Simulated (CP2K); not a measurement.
# Core excitations of chlorobenzene

Aim: the absorption lines of gas-phase chlorobenzene (C K edge), atom by atom, and how they depend on functional, basis and the core-level correction.

Method: linear-response TDDFT with core-valence separation, all-electron GAPW, in CP2K 2026.2.

### Step 1. Starting point

Bond lengths: Cl1–C2 1.721 Å, C2–C3 1.394 Å, C3–C4 1.396 Å, C4–C5 1.396 Å, C5–C6 1.396 Å, C2–C7 1.394 Å, C6–C7 1.396 Å, C3–H8 1.086 Å, C4–H9 1.087 Å, C5–H10 1.087 Å, C6–H11 1.087 Å, C7–H12 1.086 Å. Angles: Cl1–C2–C3 119.8°, Cl1–C2–C7 119.8°, C3–C2–C7 120.5°, C2–C3–C4 119.7°, C2–C3–H8 120.5°, C4–C3–H8 119.8°, C3–C4–C5 120.0°, C3–C4–H9 120.0°, C5–C4–H9 120.0°, C4–C5–C6 120.1°, C4–C5–H10 119.9°, C6–C5–H10 119.9°, C5–C6–C7 120.0°, C5–C6–H11 120.0°.

### Step 2. Geometry

The start structure is a rough guess, built from the bonding pattern.

Input file run.inp:

```
&GLOBAL
  PROJECT mol
  RUN_TYPE GEO_OPT
  PRINT_LEVEL LOW
  PREFERRED_DIAG_LIBRARY SCALAPACK
&END GLOBAL
&MOTION
  &GEO_OPT
    OPTIMIZER BFGS
    MAX_ITER 60
    MAX_FORCE 6.0E-4
    MAX_DR 6.0E-3
    RMS_DR 3.0E-3
  &END GEO_OPT
&END MOTION
&FORCE_EVAL
  &DFT
    BASIS_SET_FILE_NAME BASIS_MOLOPT_UZH
    POTENTIAL_FILE_NAME POTENTIAL_UZH
    CHARGE 0
    &MGRID
      CUTOFF 320
      REL_CUTOFF 40
    &END MGRID
    &SCF
      EPS_SCF 1.0E-6
      MAX_SCF 60
    &END SCF
    &XC
      &XC_FUNCTIONAL PBE
      &END XC_FUNCTIONAL
    &END XC
  &END DFT
  &SUBSYS
    &CELL
      ABC 13 13 13
      PERIODIC XYZ
    &END CELL
    &TOPOLOGY
      &CENTER_COORDINATES
      &END CENTER_COORDINATES
    &END TOPOLOGY
    &COORD
      Cl    3.051700    0.222700   -0.001600
      C     1.335300    0.097400   -0.000700
      C     0.556800    1.254000    0.012600
      C    -0.835200    1.151500    0.013300
      C    -1.442000   -0.105200    0.000700
      C    -0.659200   -1.260500   -0.012600
      C     0.733000   -1.159900   -0.013300
      H     1.026200    2.233800    0.022500
      H    -1.446300    2.050500    0.023700
      H    -2.526600   -0.184400    0.001300
      H    -1.133300   -2.238700   -0.022400
      H     1.339600   -2.061200   -0.023700
    &END COORD
    &KIND Cl
      BASIS_SET TZV2P-MOLOPT-PBE-GTH-q7
      POTENTIAL GTH-PBE-q7
    &END KIND
    &KIND C
      BASIS_SET TZV2P-MOLOPT-PBE-GTH-q4
      POTENTIAL GTH-PBE-q4
    &END KIND
    &KIND H
      BASIS_SET TZV2P-MOLOPT-PBE-GTH-q1
      POTENTIAL GTH-PBE-q1
    &END KIND
  &END SUBSYS
&END FORCE_EVAL
```

Command:

```sh
> OMP_NUM_THREADS=4 cp2k.psmp -i run.inp -o run.out
```

Numbers of over 12 decimals in the logs are rounded to 6 here.

What it wrote:

```text
 [... set-up and first SCF ...]
    15 DIIS/Diag.  0.40E-06    1.0     0.00000058       -52.0750239645 -3.72E-12
  *** SCF run converged in    15 steps ***
  Electronic density on regular grids:        -36.0000000001       -0.0000000001
  Core density on regular grids:               35.9999999970       -0.0000000030
  Total charge density on r-space grids:       -0.0000000031
  Total charge density g-space grids:          -0.0000000031
  Overlap energy of the core charge distribution:               3.08645e-06
[...]
Total charge density on r-space grids:       -0.0000000031
  Total charge density g-space grids:          -0.0000000031
  Overlap energy of the core charge distribution:               2.89605e-06
  Self energy of the core charge distribution:               -120.723493
  Core Hamiltonian energy:                                     35.119302
  Hartree energy:                                              48.623149
  Exchange-correlation energy:                                -15.094452
  Total energy:                                               -52.075491
 ENERGY| Total FORCE_EVAL ( QS ) energy [hartree]            -52.075491
```

Wall time 70 s (4 threads of Arm Neoverse V1, shared host); peak memory 1.3 GiB.

The optimisation converged. Bond lengths (Å): Cl1–C2 1.747, C2–C3 1.398, C2–C7 1.397, C3–C4 1.397, C4–C5 1.398, C5–C6 1.399, C6–C7 1.397, C–H 1.089 to 1.090.

### Step 3. C K edge, PBEh(45%), aug-pc-1

One atom of each bonding pattern is excited: C2 (bonded to 2 C and Cl), C3 (bonded to 2 C and H), counted 2 times, C4 (bonded to 2 C and H), counted 2 times and C5 (bonded to 2 C and H).

Input file run.inp:

```
&GLOBAL
  PROJECT mol
  RUN_TYPE ENERGY
  PRINT_LEVEL LOW
  PREFERRED_DIAG_LIBRARY SCALAPACK
&END GLOBAL
&FORCE_EVAL
  &DFT
    BASIS_SET_FILE_NAME EMSL_BASIS_SETS
    POTENTIAL_FILE_NAME POTENTIAL
    AUTO_BASIS RI_XAS MEDIUM
    CHARGE 0
    &MGRID
      CUTOFF 300
      REL_CUTOFF 50
      NGRIDS 5
    &END MGRID
    &QS
      METHOD GAPW
    &END QS
    &POISSON
      PERIODIC NONE
      PSOLVER WAVELET
    &END POISSON
    &SCF
      SCF_GUESS ATOMIC
      EPS_SCF 1.0E-07
      MAX_SCF 60
    &END SCF
    &XC
      &XC_FUNCTIONAL
        &HYB_GGA_XC_PBEH
          _BETA 0.45
        &END HYB_GGA_XC_PBEH
      &END XC_FUNCTIONAL
      &HF
        FRACTION 0.45
        &MEMORY
          MAX_MEMORY 6000
        &END MEMORY
      &END HF
    &END XC
    &XAS_TDP
      &DONOR_STATES
        DEFINE_EXCITED BY_INDEX
        ATOM_LIST 2 3 4 5
        STATE_TYPES 1s 1s 1s 1s
        N_SEARCH 11
        LOCALIZE
      &END DONOR_STATES
      TAMM_DANCOFF T
      N_EXCITED 30
      GRID C 150 200
      &KERNEL
        RI_REGION 3
        &XC_FUNCTIONAL
          &HYB_GGA_XC_PBEH
            _BETA 0.45
          &END HYB_GGA_XC_PBEH
        &END XC_FUNCTIONAL
        &EXACT_EXCHANGE
          FRACTION 0.45
        &END EXACT_EXCHANGE
      &END KERNEL
    &END XAS_TDP
    &LOCALIZE
    &END LOCALIZE
  &END DFT
  &SUBSYS
    &CELL
      ABC 14 14 14
      PERIODIC NONE
    &END CELL
    &TOPOLOGY
      &CENTER_COORDINATES
      &END CENTER_COORDINATES
    &END TOPOLOGY
    &COORD
      Cl    3.068373    0.222845   -0.001579
      C     1.325907    0.095584   -0.000651
      C     0.554478    1.260918    0.011775
      C    -0.838628    1.152110    0.012306
      C    -1.451445   -0.104684    0.000722
      C    -0.663834   -1.260335   -0.011669
      C     0.730553   -1.168508   -0.012189
      H     1.040531    2.234863    0.021679
      H    -1.446066    2.057153    0.023015
      H    -2.538059   -0.184155    0.001212
      H    -1.134016   -2.243750   -0.021748
      H     1.352205   -2.062041   -0.022872
    &END COORD
    &KIND Cl
      BASIS_SET aug-pc-1
      POTENTIAL ALL
    &END KIND
    &KIND C
      BASIS_SET aug-pc-1
      POTENTIAL ALL
    &END KIND
    &KIND H
      BASIS_SET aug-pc-1
      POTENTIAL ALL
    &END KIND
  &END SUBSYS
&END FORCE_EVAL
```

What it wrote:

```text
[banner, memory and clock lines left out]
 [... set-up lines ...]
 [... banner ...]
 TOTAL NUMBERS AND MAXIMUM NUMBERS
  Total number of            - Atomic kinds:                                   3
                             - Atoms:                                         12
                             - Shell sets:                                    81
                             - Shells:                                        90
                             - Primitive Cartesian functions:                148
                             - Cartesian basis functions:                    224
                             - Spherical basis functions:                    210
  Maximum angular momentum of the orbital basis functions:                     2
 SCF PARAMETERS         Density guess:                                    ATOMIC
                        max_scf:                                              60
                        max_scf_history:                                       0
                        max_diis:                                              4
                        eps_scf:                                        1.00E-07
                        eps_scf_history:                                0.00E+00
                        eps_diis:                                       1.00E-01
                        eps_eigval:                                     1.00E-05
                        level_shift [a.u.]:                             0.000000
                        Mixing method:                           DIRECT_P_MIXING
                        No outer SCF
 Extrapolation method: initial_guess
 Number of electrons:                                                         58
 Number of occupied orbitals:                                                 29
 Number of molecular orbitals:                                                29
 Number of orbital functions:                                                210
 Number of independent orbital functions:                                    210
 SCF WAVEFUNCTION OPTIMIZATION
  Step     Update method      Time    Convergence         Total energy    Change
     1 P_Mix/Diag. 0.40E+00   12.1     2.76148559      -693.5400687428 -6.94E+02
     2 P_Mix/Diag. 0.40E+00    2.7     1.82415383      -692.4484697269  1.09E+00
     3 P_Mix/Diag. 0.40E+00    2.7     1.05450958      -691.9482103419  5.00E-01
     4 P_Mix/Diag. 0.40E+00    2.6     0.59331926      -691.7065687219  2.42E-01
     5 P_Mix/Diag. 0.40E+00    2.7     0.32501234      -691.5832801696  1.23E-01
     6 P_Mix/Diag. 0.40E+00    2.7     0.17197386      -691.5173506611  6.59E-02
     7 P_Mix/Diag. 0.40E+00    2.7     0.08616840      -691.4807841766  3.66E-02
     8 DIIS/Diag.  0.17E-02    2.7     0.04189329      -691.4599617040  2.08E-02
     9 DIIS/Diag.  0.12E-03    2.7     0.00058783      -691.4304215900  2.95E-02
    10 DIIS/Diag.  0.10E-03    2.7     0.00254236      -691.4304216435 -5.35E-08
    11 DIIS/Diag.  0.83E-04    2.8     0.00102085      -691.4304216981 -5.46E-08
    12 DIIS/Diag.  0.71E-05    2.8     0.00003284      -691.4304217142 -1.60E-08
    13 DIIS/Diag.  0.37E-05    2.8     0.00000974      -691.4304217144 -1.76E-10
    14 DIIS/Diag.  0.30E-05    2.7     0.00000356      -691.4304217144 -3.21E-11
    15 DIIS/Diag.  0.11E-05    2.7     0.00000203      -691.4304217144 -1.08E-11
    16 DIIS/Diag.  0.16E-06    2.7     0.00000068      -691.4304217144 -3.52E-12
    17 DIIS/Diag.  0.12E-06    2.7     0.00000025      -691.4304217144  1.02E-12
    18 DIIS/Diag.  0.13E-07    2.7     0.00000001      -691.4304217144  0.00E+00
  *** SCF run converged in    18 steps ***
  Electronic density on regular grids:        -40.6849103344       17.3150896656
  Core density on regular grids:               58.0000000000       -0.0000000000
  Hard and soft densities (Lebedev):         -354.5351570969     -337.2200678061
  Total Rho_soft + Rho1_hard - Rho1_soft      -57.9999996252
  Total charge density (r-space):               0.0000003748
  Total Rho_soft + Rho0_soft (g-space):        -0.0000003781
  Overlap energy of the core charge distribution:               1.15149e-05
  Self energy of the core charge distribution:               -380.571276
  Core Hamiltonian energy:                                   -307.244937
  Hartree energy:                                             127.135406
  Exchange-correlation energy:                                -11.299570
  Hartree-Fock Exchange energy:                               -27.159701
  GAPW| Exc from hard and soft atomic rho1:                   -23.784755
  GAPW| local Eh = 1 center integrals:                        -68.505599
  Total energy:                                              -691.430422
  !===========================================================================!
  !                              XAS TDP                                      !
  !    Starting TDDFPT driven X-rays absorption spectroscopy calculations     !
  !===========================================================================!
  # Create and initialize the XAS_TDP environment
 LOCALIZE| The spread relative to a set of orbitals is computed
 LOCALIZE| Orbitals to be localized: Those with index between          1 and       11
 LOCALIZE| Spread defined by the Berry phase operator
 LOCALIZE| Optimal unitary transformation generated by Jacobi algorithm
  XAS_TDP| Reference calculation: Restricted Closed-Shell Kohn-Sham
  XAS_TDP| Tamm-Dancoff Approximation (TDA): On
  XAS_TDP| Transition Dipole Representation: VELOCITY
  XAS_TDP| EPS_PGF_XAS: 1.0E-05 (= EPS_PGF_ORB)
  XAS_TDP| EPS_FILTER: 1.0E-10
  XAS_TDP| Radial Grid(s) Info: Kind,  na,  nr
                                   C, 150, 200
  XAS_TDP| RI Region's Radius:  3.00 Ang
  XAS_TDP| XC Kernel Functional(s) used for the kernel:
 [... set-up lines ...]
  XAS_TDP| Exact Exchange Kernel: Yes
  EXACT_EXCHANGE| Scale: 0.450
  EXACT_EXCHANGE| Potential : Coulomb
  EXACT_EXCHANGE| EPS_SCREENING: 1.0E-08
  XAS_TDP| Overlap matrix occupation:  1.00
  # Localizing core orbitals for better identification
    Spread Functional     sum_in -w_i ln(|z_in|^2)    sum_in w_i(1-|z_in|^2)
                          sum_in w_i(1-|z_in|^2)/n
    Initial Spread (Berry) :                25.4079361546       22.8081278605
                                             2.0734661691
    Localization by iterative Jacobi rotation
    Localization  for spin   1 converged in   1911 iterations
    Spread Functional     sum_in -w_i ln(|z_in|^2)    sum_in w_i(1-|z_in|^2)
                          sum_in w_i(1-|z_in|^2)/n
    Total Spread (Berry) :                   1.2797692433        1.2781410797
                                             0.1161946436
  # Diagonalize localized MOs wrt the KS matrix in the subspace of each excited
    atom for better donor state identification.
  # Assign the relevant subset of the   11  lowest energy MOs to excited atoms
                    Associated    Associated        Distance to   MO spread (Ang^2)
  Spin  MO index    atom index     atom kind    MO center (Ang)   -w_i ln(|z_ij|^2)
     1         2             2             C          6.557E-05           2.772E-02
     1         4             3             C          2.362E-05           2.774E-02
     1         6             4             C          1.598E-05           2.774E-02
     1         7             5             C          1.470E-05           2.774E-02
  # Integrating the xc kernel on the atomic grids ...
      Excited atom, natoms in RI_REGION:
                 2                    9
                 3                    9
                 4                    9
                 5                    9
  # Computing the RI 3-center Coulomb integrals ...
  # Computing the RI 3-center Exchange integrals for batch    1(/   2) of 2 atoms of kind: C
  # Start of calculations for donor state of type 1s for atom   3 of kind C
    The following localized MO(s) have been associated with the donor state(s)
    based on the overlap with the components of a minimal STO basis:
                                             Spin   MO index     overlap(sum)
                                                1          4          0.98711
    The next best overlap for spin 1 is 0.00000 for MO with index    1
    Mulliken population analysis retricted to the associated MO(s) yields:
                                                  Spin  MO index     charge
                                                     1         4      0.986
    Calculations done:
    First singlet XAS excitation energy (eV):                281.231598
  # Start of calculations for donor state of type 1s for atom   4 of kind C
    The following localized MO(s) have been associated with the donor state(s)
    based on the overlap with the components of a minimal STO basis:
                                             Spin   MO index     overlap(sum)
                                                1          6          0.98811
    The next best overlap for spin 1 is 0.00000 for MO with index    1
    Mulliken population analysis retricted to the associated MO(s) yields:
                                                  Spin  MO index     charge
                                                     1         6      0.988
    Calculations done:
    First singlet XAS excitation energy (eV):                281.175375
  # Computing the RI 3-center Exchange integrals for batch    2(/   2) of 2 atoms of kind: C
  # Start of calculations for donor state of type 1s for atom   2 of kind C
    The following localized MO(s) have been associated with the donor state(s)
    based on the overlap with the components of a minimal STO basis:
                                             Spin   MO index     overlap(sum)
                                                1          2          0.98758
    The next best overlap for spin 1 is 0.00000 for MO with index    1
    Mulliken population analysis retricted to the associated MO(s) yields:
                                                  Spin  MO index     charge
                                                     1         2      0.987
    Calculations done:
    First singlet XAS excitation energy (eV):                282.550695
  # Start of calculations for donor state of type 1s for atom   5 of kind C
    The following localized MO(s) have been associated with the donor state(s)
    based on the overlap with the components of a minimal STO basis:
                                             Spin   MO index     overlap(sum)
                                                1          7          0.98707
    The next best overlap for spin 1 is 0.00000 for MO with index    1
    Mulliken population analysis retricted to the associated MO(s) yields:
                                                  Spin  MO index     charge
                                                     1         7      0.986
    Calculations done:
    First singlet XAS excitation energy (eV):                281.177201
  !===========================================================================!
  !     End of TDDFPT driven X-rays absorption spectroscopy calculations      !
  !===========================================================================!
 ENERGY| Total FORCE_EVAL ( QS ) energy [hartree]           -691.430422
```

Wall time 75 s (4 threads); peak memory 2.9 GiB; 3.7 min of CPU time.

210 basis functions. The leading line of an atom is its first one with 35 % of the strongest within 2.5 eV of its lowest line over the strength cut. The first lines with a strength over 0.0015, states within 0.01 eV together:

```
                             atom  energy (eV)  states  strength, one atom
        C2 (bonded to 2 C and Cl)       282.55       1              0.0580
                                        283.83       1              0.0541
                                        288.74       2              0.0023
                                        288.95       1              0.0052
                                        289.09       1              0.0034
                                        289.50       1              0.0032
                                        289.82       1              0.0015
C3 (bonded to 2 C and H), 2 alike       281.23       1              0.0537
                                        284.16       1              0.0126
                                        285.30       1              0.0031
                                        285.87       1              0.0029
                                        286.74       1              0.0022
                                        286.88       1              0.0025
                                        287.08       1              0.0021
C4 (bonded to 2 C and H), 2 alike       281.18       1              0.0554
                                        284.16       1              0.0107
                                        285.26       1              0.0017
                                        285.75       1              0.0035
                                        286.14       1              0.0038
                                        286.74       1              0.0062
                                        287.51       2              0.0059
         C5 (bonded to 2 C and H)       281.18       1              0.0544
                                        284.07       1              0.0107
                                        285.24       1              0.0032
                                        285.65       2              0.0025
                                        286.01       1              0.0028
                                        286.61       1              0.0050
                                        286.63       1              0.0049
```

On this uncorrected scale the thresholds (GW2X ionisation energy less its shift, from the run below) lie at C2 287.7, C3 286.3, C4 286.3 and C5 286.2 eV; lines above them are discretised continuum.

Broadened with Gaussians of full width 0.5 eV, alike atoms added (oscillator strength per eV; rows of zeros left out):

```
E (eV)    sum     C2     C3     C4
280.50  0.003  0.000  0.001  0.001
280.75  0.058  0.000  0.016  0.029
281.00  0.331  0.000  0.111  0.148
281.25  0.490  0.000  0.200  0.195
281.50  0.189  0.000  0.091  0.065
281.75  0.019  0.000  0.011  0.006
282.00  0.004  0.004  0.000  0.000
282.25  0.040  0.040  0.000  0.000
282.50  0.105  0.105  0.000  0.000
282.75  0.070  0.070  0.000  0.000
283.00  0.012  0.012  0.000  0.000
283.25  0.003  0.003  0.000  0.000
283.50  0.031  0.030  0.000  0.000
283.75  0.114  0.093  0.008  0.006
284.00  0.160  0.075  0.036  0.030
284.25  0.108  0.015  0.043  0.037
284.50  0.028  0.001  0.013  0.011
284.75  0.004  0.000  0.002  0.001
285.00  0.014  0.000  0.007  0.004
285.25  0.032  0.000  0.014  0.011
285.50  0.034  0.000  0.011  0.017
285.75  0.043  0.000  0.014  0.021
286.00  0.049  0.000  0.017  0.023
286.25  0.039  0.001  0.009  0.020
286.50  0.045  0.001  0.008  0.019
286.75  0.063  0.001  0.019  0.028
287.00  0.048  0.001  0.025  0.017
287.25  0.060  0.001  0.037  0.016
287.50  0.087  0.001  0.045  0.029
287.75  0.064  0.001  0.022  0.025
288.00  0.036  0.001  0.008  0.015
288.25  0.031  0.003  0.007  0.017
288.50  0.047  0.007  0.010  0.025
288.75  0.085  0.015  0.023  0.033
289.00  0.121  0.019  0.040  0.040
```

[end of part 1 of 3]

[Banner, clock and machine lines of the logs are left out without a mark of their own.]

[Logs are printed without paths, hosts, clocks, repeated set-up lines and the standing remarks that a program may print on its own settings, such as how far it seeks lower states.]

[Hosts, paths, dates, database ids (printed as entryN), source tags and the programs' standing remarks are cut or masked in the printed files.]
